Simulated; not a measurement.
## MoSSe/MoSSe (bilayer of trigonal-prismatic sheets): band edges against the vacuum level

Wanted: ionisation potential and electron affinity of MoSSe/MoSSe (bilayer of trigonal-prismatic sheets) from density functionals and G0W0.

Calculated with an electronic-structure code; density functionals and G0W0, plane waves, PAW, Coulomb interaction cut off across the vacuum.

### 1. The starting structure

The cell holds 6 atoms: 2 Mo, 2 S and 2 Se. Its edges and angles: a = 3.217 Å, b = 3.217 Å, c = 42.000 Å, α = 90.0°, β = 90.0°, γ = 120.0°. Regions: layer 1 (MoSSe), 3 atoms (1 Mo, 1 S and 1 Se); layer 2 (MoSSe), 3 atoms (1 Mo, 1 S and 1 Se). Vacuum lies along c.

The structure was relaxed with PBE-D3(BJ). The runs that relaxed it are not among those shown. The Coulomb interaction is cut off across the vacuum.

### 2. PBE, 9×9×1 mesh

The cheap functional maps the bands first; the places of the edges decide which points the dearer methods must see.

This step: DFT, PBE, plane waves, PAW; PAW set soft_1.

Input file input.yaml:

```yaml
crystal:
  lattice:
    - [3.2167932101, 0.0, 0.0]
    - [-1.6083966051, 2.7858246387, 0.0]
    - [0.0, 0.0, 42.0]
  atoms:
    - { symbol: Mo, position: [0.3333333333, 0.6666666667, 0.4289612056] }
    - { symbol: S, position: [0.6666666667, 0.3333333333, 0.4653944444] }
    - { symbol: Se, position: [0.6666666667, 0.3333333333, 0.3882719404] }
    - { symbol: Mo, position: [0.6666666667, 0.3333333333, 0.5752284647] }
    - { symbol: S, position: [0.0, 0.0, 0.6117280596] }
    - { symbol: Se, position: [0.0, 0.0, 0.5345905573] }
  periodic: [true, true, false]
kpoints:
  mp_grid: { grid: [9, 9, 1] }
  band_path:
    path:
      - [0, 0, 0]
      - [0.5, 0, 0]
      - [0.3333333333333, 0.3333333333333, 0]
      - [0, 0, 0]
    npoints: 10
hamiltonian:
  xc: pbe
  pseudopotentials: { kind: paw, paw: { folder: soft_1 } }
scf:
  occupations: { method: fermi_dirac, width: 0.02 }
  n_extra_bands: 6
output:
  eigenvalues: true
  write_density: true
  write_potential: true
  elf: true
  volumetric_format: npy
```

Started as:

```console
$ dft run input.yaml --threads 4 --pin off --max-ram 17510MiB --backend cpu --events-out ev --progress --plain --runs-dir out
```

Numbers of over 12 decimals in the logs are rounded to 6 here.

Log:

```text
scf.n_extra_bands = 6 over 36 filled bands (N_el = 72.0): the run solves 42 bands
Engine: dft, x86_64-unknown-linux-gnu
Pseudopotentials: kind: paw
Pseudopotential: Mo, paw, valence charge 14, recommended cutoff 420 eV (normal), soft_1/Mo.paw
Pseudopotential: S, paw, valence charge 6, recommended cutoff 420 eV (normal), soft_1/S.paw
Pseudopotential: Se, paw, valence charge 16, recommended cutoff 420 eV (normal), soft_1/Se.paw
Functional definition: PBE
  parameter kappa = 0.804
  parameter beta = 0.066725
  exchange = pbe_x(kappa = kappa, mu = beta*pi^2/3)
  correlation = pbe_c(beta = beta)
Crystal: 6 atoms, lattice volume = 376.380 Å³
Basis set: ecut = 420 eV, 7473 PW (Γ)
Bands: 42, of which v1, the nominal top of the filled ones, is band 36 counted from 1 (35 counted from 0)
Symmetry: 6 space group operations
Space group: P3m1 (ITA 156), of the structure as read, at distance tolerance 7.2e-5 Å
k-points: 12 of 81 (time reversal used)
Non-local potential: Mo, projectors of the file, l = 0: 3, l = 1: 2, l = 2: 2, l = 3: 1
Non-local potential: S, projectors of the file, l = 0: 2, l = 1: 2, l = 2: 1
Non-local potential: Se, projectors of the file, l = 0: 2, l = 1: 2, l = 2: 3, l = 3: 1
PAW form: soft (Blöchl's): semilocal exchange-correlation on the pseudo side does not see the compensation charge
PAW one-centre angular grid: Mo, 590 points (default); XC on 64 Gauss nodes
PAW one-centre angular grid: S, 110 points (default); XC on 64 Gauss nodes
PAW one-centre angular grid: Se, 590 points (default); XC on 64 Gauss nodes
Initial density: superposition of atomic densities (neutral atoms: chi_scale 0, normalization atom)
Initial wavefunctions: pseudopotential atomic-orbital guess
Functional: x = pbe(κ = 0.804, μ = 0.219515), c = pbe(β = 0.066725)
SCF iter   1: F=—  HF=-22661.407346 eV  |F-HF|=—  |Δ(HF+E_count)|=         —  Δρ=4.30e-2  dr2=1.08e1  ethr=3.10e-3  ⟨swp⟩=17.1  Hψ=3373  notcnv=0
preconditioner: auto → Resta (q_TF=auto, 2.071 Å⁻¹)  ε∞=2.9  [insulator: Δε(μ)=1.200 eV  Ē_g=8.351 eV  σ=0.020 eV  W_gap=1.00  n_scr=26 (ndim 8)  ℏωp=11.5 eV  f_vac=0.688  D(μ)=0.00/eV (n_scr^D=0)  ε∞_Penn≈2.9  vacuum switching on, ρ_ref=5.1e-3 e/Å³]
SCF iter   2: F=—  HF=-22660.071618 eV  |F-HF|=—  |Δ(HF+E_count)|=    1.34e0  Δρ=2.63e-2  dr2=8.63e0  ethr=3.10e-3  ⟨swp⟩=4.8  Hψ=1426  notcnv=0  defer=18
preconditioner: auto → LDOS  [insulator: Δε(μ)=0.079 eV  Ē_g=7.278 eV  σ=0.020 eV  W_gap=0.53  n_scr=26 (ndim 8)  ℏωp=11.5 eV  f_vac=0.689  D(μ)=0.81/eV (n_scr^D=8)  ε∞_Penn≈3.5  β→1.0]
SCF iter   3: F=—  HF=-22659.269830 eV  |F-HF|=—  |Δ(HF+E_count)|=   8.02e-1  Δρ=1.16e-2  dr2=2.11e0  ethr=3.10e-3  ⟨swp⟩=4.8  Hψ=1098  notcnv=0  defer=16
SCF iter   4: F=—  HF=-22659.086731 eV  |F-HF|=—  |Δ(HF+E_count)|=   1.83e-1  Δρ=5.89e-3  dr2=1.10e0  ethr=2.93e-3  ⟨swp⟩=3.8  Hψ=942  notcnv=0  defer=19
SCF iter   5: F=—  HF=-22659.000810 eV  |F-HF|=—  |Δ(HF+E_count)|=   8.59e-2  Δρ=3.15e-3  dr2=1.94e-1  ethr=1.53e-3  ⟨swp⟩=4.3  Hψ=1096  notcnv=0  defer=17
SCF iter   6: F=—  HF=-22658.990304 eV  |F-HF|=—  |Δ(HF+E_count)|=   1.05e-2  Δρ=1.67e-3  dr2=6.87e-2  ethr=2.70e-4  ⟨swp⟩=3.8  Hψ=819  notcnv=0  defer=17
SCF iter   7: F=—  HF=-22658.985103 eV  |F-HF|=—  |Δ(HF+E_count)|=   5.20e-3  Δρ=4.59e-4  dr2=3.64e-3  ethr=9.54e-5  ⟨swp⟩=3.6  Hψ=745  notcnv=0  defer=17
SCF iter   8: F=—  HF=-22658.985137 eV  |F-HF|=—  |Δ(HF+E_count)|=   3.39e-5  Δρ=3.18e-4  dr2=4.93e-4  ethr=5.05e-6  ⟨swp⟩=3.3  Hψ=1042  notcnv=0  defer=18
SCF iter   9: F=—  HF=-22658.985125 eV  |F-HF|=—  |Δ(HF+E_count)|=   1.26e-5  Δρ=1.65e-4  dr2=9.57e-5  ethr=6.84e-7  ⟨swp⟩=3.0  Hψ=1004  notcnv=0  defer=17
SCF iter  10: F=—  HF=-22658.985139 eV  |F-HF|=—  |Δ(HF+E_count)|=   1.47e-5  Δρ=6.53e-5  dr2=6.25e-6  ethr=1.33e-7  ⟨swp⟩=3.2  Hψ=871  notcnv=0  defer=17
SCF iter  11: F=—  HF=-22658.985149 eV  |F-HF|=—  |Δ(HF+E_count)|=   9.53e-6  Δρ=2.19e-5  dr2=8.59e-7  ethr=8.68e-9  ⟨swp⟩=3.2  Hψ=1074  notcnv=0  defer=17
SCF iter  12: F=-22658.985150 eV  HF=-22658.985150 eV  |F-HF|=8.94e-9  |Δ(HF+E_count)|=   1.35e-6  Δρ=5.45e-6  dr2=9.55e-8  ethr=1.39e-10  ⟨swp⟩=16.2  Hψ=2584  notcnv=0
SCF 1 converged in 12 iterations: F = -22658.985150 eV  dr2 = 9.55e-8
[...]
NSCF: frozen V_eff on 31 k-points
WARN: The output density's exchange-correlation potential varies sharply where the density is thin. Do not read a vacuum level from v_tot or v_xc, or from such a field of the output density. On a cell that repeats whose density bears no net charge and no dipole along the vacuum's axis use v_es (v_loc + v_h of the components); under efield.dipole_correction with no amplitude use v_es + v_field, which holds any externa [...]
SCF converged after 12 iterations
Free energy (F): -22658.985150 eV
Harris-Foulkes:  -22658.985150 eV  (|F-HF|=8.94e-9)
Internal energy: -22658.985150 eV  (E = F + TS)
E sigma→0 (E₀):  -22658.985150 eV
Fermi energy:    -4.676276 eV
--- Per-component energies (eV) ---
  E_band       = -2194.630267
  E_kinetic    = 1279.764532
  E_local      = -357126.438764  (includes V_loc(G=0)·N_el)
  E_nonlocal   = -343.165534
  E_hartree    = 177748.526330
  E_xc         = -702.129207
  E_vxc        = -787.924703  (∫ρ·V_xc dr)
  E_paw        = -11900.368300  (= ΣΔE_a)
  E_vpaw       = -713.947876  (= ΣTr[D̂ρ^β])
  E_aug_tail   = -0.000646  (compensation charges beyond the density's cutoff)
  E_ewald      = 168384.826440
  E_smearing   = -0.000000  (= −TS)
  E_closure    = -0.000000  (closes the sum)
  Σ components = -22658.985150   (vs F -22658.985150, Δ=0.00e0)
--- Band table (eV; the first three rows and the last of 12) ---
  k-point 0: bands = [... 32 lower, -6.5015, -6.5015, -5.7377, -5.1020, -3.0579, -3.0579, -2.6850, -2.6850, ... 2 higher]
  k-point 1: bands = [... 32 lower, -6.7284, -6.5185, -5.7251, -5.3536, -3.3652, -3.1605, -3.0253, -2.7169, ... 2 higher]
  k-point 2: bands = [... 32 lower, -6.8355, -6.7559, -6.2750, -5.8954, -3.9519, -3.4415, -3.4105, -2.8654, ... 2 higher]
  k-point 11: bands = [... 32 lower, -7.8901, -7.5416, -5.8966, -5.3525, -4.2356, -3.6769, -3.1490, -2.5798, ... 2 higher]
```

The job ended after 15 s (4 threads of Intel Xeon Platinum 8375C at 2.90GHz (Ice Lake), shared host; peak memory 0.88 GiB; 53 s of CPU time).

This step gave:

```yaml
filled_bands: 36
gap: 0.8664 eV
valence_top_at: Γ
conduction_bottom_at: K
least_direct_gap: 1.117 eV
cell_height: 42 Å
thickness_between_outer_atoms: 9.385 Å
ionisation_potential_top_face: 5.757 eV
electron_affinity_top_face: 4.891 eV
```

The gap is indirect, with the least direct gap 0.25 eV higher.

The planar mean of the electrostatic potential energy oscillates, so the rows of the table below give means over windows of 1 Å about each position, cut where the curve ends. Its maxima inside the range that stand out by 2 % of the span (Å: eV): -2.0: -12.4, 0.0: -1.24, 4.1: -11.8. Its minima: -2.9: -23.0, -1.6: -14.1, 3.2: -22.5, 4.5: -13.5.

Planar mean of the electrostatic potential energy against height above the sheet's middle; means over each step:

height above the sheet's middle (Å), planar mean of the electrostatic potential energy (eV) and a bar from the least value:
```
      -11       -0.7 ############################
      -10       -0.7 ############################
       -9       -0.7 ############################
       -8       -0.7 ############################
       -7       -0.7 ############################
       -6       -2.3 ##########################
       -5       -8.8 #################
       -4      -11.6 #############
       -3      -20.8 
       -2      -13.8 ##########
       -1       -9.3 ################
        0       -1.9 ##########################
        1       -7.6 ##################
        2      -10.3 ###############
        3      -19.8 #
        4      -13.8 ##########
        5      -10.2 ###############
        6       -0.6 ############################
        7        0.6 ##############################
        8        0.7 ##############################
        9        0.7 ##############################
       10        0.7 ##############################
       11        0.7 ##############################
```

### 3. HSE06, 6×6×1 mesh

HSE06 mixes in a quarter of exact exchange at short range. Exchange couples all pairs of k points, which makes a full band path dear, so levels are read on the mesh and at chosen points.

This step: DFT, HSE06, plane waves, PAW; PAW set soft_1.

input.yaml, the sections that differ from step 2:

```yaml
kpoints:
  mp_grid: { grid: [6, 6, 1] }
  band_path:
    path: [[0.0, 0.0, 0.0], [0.5, 0.0, 0.0], [0.3333333333, 0.3333333333, 0.0]]
    npoints: 1
hamiltonian:
  xc: hse06
  pseudopotentials: { kind: paw, paw: { folder: soft_1 } }
scf:
  occupations: { method: fixed }
  n_extra_bands: 6
# crystal, output: as in step 2
```

Log:

```text
[...]
davidson cushion auto → on  (no smearing: the cushion is to keep the highest requested band from converging to the state above it; pin scf.eigensolver.cushion to override)
Crystal: 6 atoms, lattice volume = 376.380 Å³
Basis set: ecut = 420 eV, 7473 PW (Γ)
Bands: 42, of which v1, the nominal top of the filled ones, is band 36 counted from 1 (35 counted from 0)
Symmetry: 6 space group operations
[...]
k-points: 7 of 36 (time reversal used)
[...]
iter 1 solved again at ethr=1.52e-2 eV; its pass at ethr=1.00e-1 eV (dr2=1.09e1 eV) is discarded
[...]
SCF iter  14: F=-22658.987179 eV  HF=-22658.987185 eV  |F-HF|=6.92e-6  |Δ(HF+E_count)|=   1.04e-5  Δρ=4.43e-5  dr2=1.02e-5  ethr=2.36e-7  ⟨swp⟩=2.1  Hψ=653  notcnv=0
SCF 1 stopped early in 14 iterations: F = -22658.987179 eV  dr2 = 1.02e-5
[...]
NSCF: frozen V_eff on 3 k-points
[...]
hybrid SCF converged: 2 outer / 13 inner (+14 warm-up), last move |dexx| = 4.49e-6 eV, tail = 1.83e-7 eV
Stability not checked: this state was not tested for a lower state beside it, because the functional holds exact exchange (a hybrid, or Hartree-Fock), whose exchange loop this test does not read (fock_operator; see scf.lower_state_search)
Free energy (F): -22666.946082 eV
Frozen-core exchange: fock
[...]
Internal energy: -22666.946082 eV  (E = F + TS)
E sigma→0 (E₀):  -22666.946082 eV
Fermi energy:    -5.517871 eV
[...]
--- Band table (eV; the first three rows and the last of 7) ---
  k-point 0: bands = [... 32 lower, -7.0419, -7.0419, -6.2426, -5.5179, -2.8061, -2.8061, -2.4395, -2.4395, ... 2 higher]
  k-point 1: bands = [... 32 lower, -7.4844, -7.1894, -6.4703, -6.0954, -3.5730, -3.0747, -3.0305, -2.6162, ... 2 higher]
  k-point 2: bands = [... 32 lower, -7.6206, -7.3360, -6.9957, -6.8449, -3.6855, -3.5778, -2.9952, -2.9392, ... 2 higher]
  k-point 6: bands = [... 32 lower, -8.6879, -8.3095, -6.3473, -5.7349, -4.2183, -3.5853, -2.8796, -2.2523, ... 2 higher]
  the weakly bound empty levels are not read free of the cell's end (exact_exchange)
```

It took 2.7 min on 4 threads; peak memory 5.9 GiB.

This step gave:

```
gap                             : 1.300 eV
valence top at                  : Γ
conduction bottom at            : K
least direct gap                : 1.517 eV
cell height                     : 42 Å
thickness between outer atoms   : 9.385 Å
ionisation potential (top face) : 6.223 eV
electron affinity (top face)    : 4.924 eV
exact-exchange fraction         : 0.25
```

The gap stands +0.43 eV against PBE.

### 4. G0W0@PBE, 260 bands, 6×6×1 mesh

G0W0 replaces the xc potential by the self-energy, built once from these orbitals. Only a window of levels is corrected, while the sums run over the empty bands that the input names. This step takes PAW set soft_1 files.

This step: G0W0 on PBE, plane waves, PAW; PAW set soft_1.

Changes to input.yaml since step 3:

```diff
@@ -15,7 +15,4 @@
   mp_grid: { grid: [6, 6, 1] }
-  band_path:
-    path: [[0.0, 0.0, 0.0], [0.5, 0.0, 0.0], [0.3333333333, 0.3333333333, 0.0]]
-    npoints: 1
 hamiltonian:
-  xc: hse06
+  xc: pbe
   pseudopotentials: { kind: paw, paw: { folder: soft_1 } }
@@ -23,8 +20,7 @@
   occupations: { method: fixed }
-  n_extra_bands: 6
-output:
-  eigenvalues: true
-  write_density: true
-  write_potential: true
-  elf: true
-  volumetric_format: npy
+gw:
+  n_empty_bands: 224
+  ecut_chi: 41
+  qp_bands: [v2, c2]
+  qp_kpoints: band_edges
+  screening: { model: contour_deformation }
```

Log:

```text
[...]
Crystal: 6 atoms, lattice volume = 376.380 Å³
Basis set: ecut = 420 eV, 7473 PW (Γ)
Bands: 44, of which v1, the nominal top of the filled ones, is band 36 counted from 1 (35 counted from 0)
Symmetry: 6 space group operations
[...]
k-points: 7 of 36 (time reversal used)
[...]
1    38     -3.3166   -14.0018    -3.7112   -18.6318  0.7366    -2.3705    -2.3979  root
[...]
6    35     -5.8946   -19.1296     0.8636   -18.6990  0.7297    -5.4649    -5.4616  root
     6    36     -5.3512   -19.0929     0.8674   -18.6564  0.7294    -4.9233    -4.9202  root
     6    37     -4.2352   -16.0346    -3.4069   -20.4572  0.7257    -3.1895    -3.2194  root
     6    38     -3.6770   -16.0256    -3.4215   -20.4692  0.7250    -2.6224    -2.6548  root
[key lines of the parts left out:]
SCF converged after 14 iterations
Free energy (F): -22658.984704 eV
Fermi energy:    -5.102128 eV
```

It took 2.6 min on 4 threads; peak memory 2.6 GiB.

Numbers from this step:

| Item | Value |
| --- | --- |
| bands summed | 260 |
| plane waves in the screening matrix | 229 |
| G0W0 gap on the mesh | 1.312 eV |
| k of the valence top | 0, 0, 0 |
| k of the conduction bottom | 0.1667, 0.1667, 0 |
| starting gap on the mesh | 0.8670 eV |
| least direct G0W0 gap on the computed points | 1.701 eV |

The gap on the mesh goes from 0.87 eV to 1.31 eV, a correction of +0.45 eV, though a band edge has moved to another state.

### 5. G0W0@PBE, 591 bands, 6×6×1 mesh

Another rung: the empty bands reach about as high as the screening cutoff, so the two stay in balance.

Changes to input.yaml since step 4:

```diff
@@ -20,5 +20,6 @@
   occupations: { method: fixed }
+  convergence: { dr2_threshold: 1.0e-10 }
 gw:
-  n_empty_bands: 224
-  ecut_chi: 41
+  n_empty_bands: 555
+  ecut_chi: 75.0
   qp_bands: [v2, c2]
```

Log:

```text
[...]
Crystal: 6 atoms, lattice volume = 376.380 Å³
Basis set: ecut = 420 eV, 7473 PW (Γ)
Bands: 44, of which v1, the nominal top of the filled ones, is band 36 counted from 1 (35 counted from 0)
Symmetry: 6 space group operations
[...]
k-points: 7 of 36 (time reversal used)
[...]
1    38     -3.3166   -14.0018    -4.0266   -18.6318  0.7294    -2.7027    -2.7131  root
[...]
6    35     -5.8945   -19.1296     0.5436   -18.6990  0.7231    -5.7818    -5.7816  root
     6    36     -5.3511   -19.0929     0.5454   -18.6564  0.7227    -5.2424    -5.2421  root
     6    37     -4.2351   -16.0346    -3.7493   -20.4572  0.7177    -3.5491    -3.5618  root
     6    38     -3.6768   -16.0256    -3.7650   -20.4692  0.7170    -2.9858    -2.9983  root
[key lines of the parts left out:]
SCF converged after 17 iterations
Free energy (F): -22658.984704 eV
Fermi energy:    -5.102030 eV
```

It took 7.8 min on 4 threads; peak memory 6.9 GiB; 28 min of CPU time.

Numbers from this step:

```yaml
bands_summed: 591
plane_waves_in_the_screening_matrix: 539
g0w0_gap_on_the_mesh: 1.363 eV
k_of_the_valence_top: 0, 0, 0
k_of_the_conduction_bottom: 0.1667, 0.1667, 0
starting_gap_on_the_mesh: 0.8669 eV
least_direct_g0w0_gap_on_the_computed_points: 1.680 eV
```

Against the run with 6×6×1 mesh, 224 empty bands, screening to 41 eV, PAW set soft_1 files, the gap moves by +0.05 eV.

### 6. Edges on one scale

Energies in eV below the vacuum level of the top face. Times are wall times on 4 threads of Intel Xeon Platinum 8375C at 2.90GHz (Ice Lake), shared host, good to a factor of about two.

| level | mesh | ionisation potential | electron affinity | difference | time |
| --- | --- | --- | --- | --- | --- |
| PBE | 9×9×1 | 5.76 | 4.89 | 0.87 | 15 s |
| HSE06 | 6×6×1 | 6.22 | 4.92 | 1.30 | 2.7 min |
| G0W0@PBE, 260 bands | 6×6×1 | 5.35 | 4.04 | 1.31 | 2.6 min |
| G0W0@PBE, 591 bands | 6×6×1 | 5.69 | 4.33 | 1.36 | 7.8 min |

### 7. Results

| Quantity | Value |
| --- | --- |
| PBE | IP 5.76 eV, EA 4.89 eV |
| HSE06 | IP 6.22 eV, EA 4.92 eV |
| G0W0@PBE, 591 bands (short of the band limit) | IP 5.69 eV, EA 4.33 eV |
| estimated G0W0 limit | IP 5.96 eV, EA 4.56 eV |
| known limits | not at the basis limit; coarse mesh for a sheet; no spin-orbit coupling |

What this shows: From 260 to 591 bands the ionisation potential grows by +0.34 eV while the gap changes by +0.05 eV. A line in one over the bands estimates limits of 5.96 eV and 4.56 eV. The sheet has a dipole: the vacuum levels of its two faces differ (by 1.31 eV in one of the runs), so the bottom face's values shift. Absolute G0W0 levels, the valence edge above all, usually converge more slowly with bands than the gap, and all values hold for this one mesh. The mesh in the plane is coarse for a sheet; gap and any exciton binding can still move on denser ones. The many-body steps are scalar-relativistic: spin-orbit coupling is not in them.

[Paths, hosts, dates, memory and timing lines, banners, echoed tables and standing remarks are left out of the program output.]

[Logs are printed without paths, hosts, clocks, repeated set-up lines and the standing remarks that a program may print on its own settings, such as how far it seeks lower states.]

[Runs of the session that timed out or met a known fault of the program may be left out.]

[Cells called generated may have been cut or substituted from an entry of the Crystallography Open Database or the Materials Project.]

[Hosts, paths, dates, database ids (printed as entryN), source tags and the programs' standing remarks are cut or masked in the printed files.]
